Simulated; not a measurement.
# One crystal, many levels of theory: HfSSe/HfSSe (1T bilayer), part 2 of 2

What gap does each level of theory give for HfSSe/HfSSe (1T bilayer), and in what time?

Density functionals, hybrids and G0W0, plane waves, PAW. Known limits of the many-body steps: finite bands, screening cutoff and k mesh; no spin-orbit coupling in G0W0.

So far. Step 4 (HSE06 on the 6×6×1 mesh): Over mesh and listed points the gap is 1.388 eV, from k = Γ to k = (0.500, 0.000, 0.000). The least direct gap found is 2.391 eV, at k = Γ. HSE06 against PBE: 1.388 − 0.656 = +0.732 eV, with the same mesh, files and cutoff, and both edges at the same k points. The program's warnings for this run: xc potential rough in thin density.

In doubt: masses and optical values from hybrid runs of this build are listed as unsure (step 6), which bears on the screening that GW takes from such a start.

**6. G0W0@HSE06, 6×6×1 mesh, 329 empty bands, screening to 45 eV, PAW set soft_1 files**

This step: G0W0 on HSE06, plane waves, PAW; PAW set soft_1.

input.yaml reads:

```yaml
crystal:
  lattice:
    - [3.6753559901, 0.0, 0.0]
    - [-1.837677995, 3.1829516553, 0.0]
    - [0.0, 0.0, 41.1]
  atoms:
    - { symbol: Hf, position: [0.0, 0.0, 0.4308815374] }
    - { symbol: S, position: [0.3333333333, 0.6666666667, 0.4648873815] }
    - { symbol: Se, position: [0.6666666667, 0.3333333333, 0.3911806764] }
    - { symbol: Hf, position: [0.0, 0.0, 0.5691184626] }
    - { symbol: S, position: [0.6666666667, 0.3333333333, 0.5351126185] }
    - { symbol: Se, position: [0.3333333333, 0.6666666667, 0.6088193236] }
  periodic: [true, true, false]
kpoints:
  mp_grid: { grid: [6, 6, 1] }
hamiltonian:
  xc: hse06
  pseudopotentials: { kind: paw, paw: { folder: soft_1 } }
scf:
  occupations: { method: fixed }
gw:
  n_empty_bands: 329
  ecut_chi: 45
  qp_bands: [v2, c2]
  qp_kpoints: band_edges
  screening: { model: contour_deformation }
```

The run is started by

```console
dft run input.yaml --threads 4 --pin off --max-ram 17510MiB --backend cpu --events-out ev --progress --plain --runs-dir out
```

Numbers of over 12 decimals in the logs are rounded to 6 here.

The program printed:

```text
[...]
Crystal: 6 atoms, lattice volume = 480.808 Å³
Basis set: ecut = 420 eV, 9365 PW (Γ)
Bands: 58, of which v1, the nominal top of the filled ones, is band 48 counted from 1 (47 counted from 0)
Symmetry: 12 space group operations
[...]
k-points: 7 of 36
[...]
SCF iter   8: F=-44195.347642 eV  HF=-44195.347643 eV  |F-HF|=1.62e-6  |Δ(HF+E_count)|=   7.89e-5  Δρ=5.91e-5  dr2=9.50e-6  ethr=1.93e-7  ⟨swp⟩=4.3  Hψ=1215  notcnv=0
[...]
1    49     -4.1003   -10.0179    -3.8509   -14.4289  0.7743    -3.5331    -3.5403  root
     1    50     -4.0632   -10.0792    -3.8937   -14.5341  0.7730    -3.4947    -3.5021  root
[...]
3    47     -7.6549   -17.9440     2.0836   -15.9223  0.7635    -7.5931    -7.5930  root
     3    48     -7.5725   -18.0312     2.0795   -16.0211  0.7656    -7.5033    -7.5031  root
     3    49     -4.9124    -9.7241    -3.5073   -13.7619  0.7795    -4.3761    -4.3819  root
     3    50     -4.8490    -9.8555    -3.4461   -13.8501  0.7791    -4.2943    -4.3006  root
[key lines of the parts left out:]
Free energy (F): -44200.593670 eV
Fermi energy:    -6.300160 eV
```

It took 15 min on 4 threads of Arm Neoverse V1, shared host; peak memory 9.1 GiB; 57 min of CPU time.

This step gave:

```yaml
bands_summed: 377
plane_waves_in_the_screening_matrix: 297
g0w0_gap_over_the_corrected_points: 1.789 eV
k_of_the_valence_top: 0, 0, 0
k_of_the_conduction_bottom: 0, -0.5, 0
starting_gap_on_the_mesh: 1.388 eV
z_at_the_valence_top: 0.7779
z_at_the_conduction_bottom: 0.7795
least_direct_g0w0_gap_over_the_corrected_points: 2.847 eV
```

Over 4 of 7 irreducible mesh points the G0W0 gap is 1.789 eV, from k = Γ to k = (0.000, -0.500, 0.000). The HSE06 gap of this run on the mesh is 1.388 eV. The two states that bound the G0W0 gap lie that far apart at the start, so the correction of the gap is 1.789 − 1.388 = +0.401 eV. G0W0@HSE06 against G0W0@PBE with 757 bands: 1.789 − 1.462 = +0.327 eV. The runs also differ in empty bands (709 and 329) and screening cutoff (eV) (75.0 and 45), so how much of this comes from the start alone is not known.

**7. The ladder**

Each gap is the least one over the points named; times are wall times on shared hosts, not benchmarks. A G0W0 time includes the run's own self-consistent start. Runs with listed points see these and the mesh alone, so an edge that moves elsewhere is missed. Rows marked * are further runs, not shown as steps, whose inputs differ from the G0W0 step on the same start in the columns given; solver thresholds can differ too. Symmetry makes (0.500, 0.000, 0.000) and (0.000, -0.500, 0.000) one point.

| level | mesh | files, cutoff | bands summed, screening | points | gap (eV) | valence top | conduction bottom | least direct gap (eV) | time |
| --- | --- | --- | --- | --- | --- | --- | --- | --- | --- |
| PBE | 6×6×1 | soft_1 PAW, 420 eV | - | mesh and path | 0.656 | Γ | (0.500, 0.000, 0.000) | 1.544 | 9.1 s |
| PBE+SOC | 6×6×1 | soft_1 PAW, 420 eV | - | mesh and listed points | 0.528 | Γ | (0.500, 0.000, 0.000) | 1.390 | 56 s |
| HSE06 | 6×6×1 | soft_1 PAW, 420 eV | - | mesh and listed points | 1.388 | Γ | (0.500, 0.000, 0.000) | 2.391 | 3.2 min |
| G0W0@PBE* | 6×6×1 | soft_1 PAW, 420 eV | 334, 41 eV | 4 of 7 irreducible mesh points | 1.370 | Γ | (0.000, -0.500, 0.000) | 2.397 | 2.5 min |
| G0W0@PBE | 6×6×1 | soft_1 PAW, 420 eV | 757, 75 eV | 4 of 7 irreducible mesh points | 1.462 | Γ | (0.000, -0.500, 0.000) | 2.466 | 12 min |
| G0W0@HSE06 | 6×6×1 | soft_1 PAW, 420 eV | 377, 45 eV | 4 of 7 irreducible mesh points | 1.789 | Γ | (0.000, -0.500, 0.000) | 2.847 | 15 min |

**8. What came out**

| Quantity | Value |
| --- | --- |
| PBE, over mesh and path | 0.656 eV |
| PBE+SOC, over mesh and listed points | 0.528 eV |
| HSE06, over mesh and listed points | 1.388 eV |
| G0W0@PBE (757 bands, 6×6×1), over 4 of 7 irreducible mesh points | 1.462 eV |
| G0W0@HSE06, over 4 of 7 irreducible mesh points | 1.789 eV |
| known limits | finite bands, screening cutoff and k mesh; no spin-orbit coupling in G0W0 |

What this shows: The rows run from 0.528 eV (PBE+SOC) to 1.789 eV (G0W0@HSE06). They differ in bands and screening cutoff of G0W0 and the points over which the gap was sought as well as in level, so only pairs that share these are like for like. PBE+SOC against PBE: 0.528 − 0.656 = −0.128 eV, with the same mesh, set of files (read in its fully relativistic form for the spin-orbit run) and cutoff, and both edges at the same k points. The spin-orbit run sees mesh and listed points alone, so its gap is an upper bound: the coupling can move an edge off these points, and the change over the zone, its sign included where it is small, is not known. HSE06 against PBE: 1.388 − 0.656 = +0.732 eV, with the same mesh, files and cutoff, and both edges at the same k points. G0W0@PBE (757 bands, 6×6×1) moves the gap of its own start on the mesh by 1.462 − 0.656 = +0.806 eV, between the same two levels. Both edges that PBE shows over mesh and path lie at k points where levels were corrected. Levels at other points were not corrected, so a lower G0W0 gap elsewhere in the zone is not ruled out. G0W0@HSE06 moves the gap of its own start on the mesh by 1.789 − 1.388 = +0.401 eV, between the same two levels. Both edges that HSE06 shows over mesh and listed points lie at k points where levels were corrected. Levels at other points were not corrected, so a lower G0W0 gap elsewhere in the zone is not ruled out. What spin-orbit coupling does to the G0W0 levels was not computed, so no sum with the G0W0 gap is formed. For G0W0@PBE: from 334 bands and 41 eV to 757 bands and 75 eV the gap moves by 1.462 − 1.370 = +0.092 eV; bands and screening cutoff rise together, so their parts are not told apart. Two runs can't test a law of convergence, so the limit is not known. The other G0W0 rows are shown at one basis each (377 bands), so their distance from the limit is not known here. The G0W0 runs are scalar-relativistic. No pair of G0W0 runs that differ in the mesh alone is shown (6×6×1 is a supercell whose nearest images lie 22 Å apart), so the error from the mesh is not known here. G0W0 is shown with one set of atomic data (soft_1 PAW), so the error from the files is not known here.

[Paths, hosts, dates, memory and timing lines, banners, echoed tables and standing remarks are left out of the program output.]

[Logs are printed without paths, hosts, clocks, repeated set-up lines and the standing remarks that a program may print on its own settings, such as how far it seeks lower states.]

[Runs of the session that timed out or met a known fault of the program may be left out.]

[Cells called generated may have been cut or substituted from an entry of the Crystallography Open Database or the Materials Project.]

[Hosts, paths, dates, database ids (printed as entryN), source tags and the programs' standing remarks are cut or masked in the printed files.]
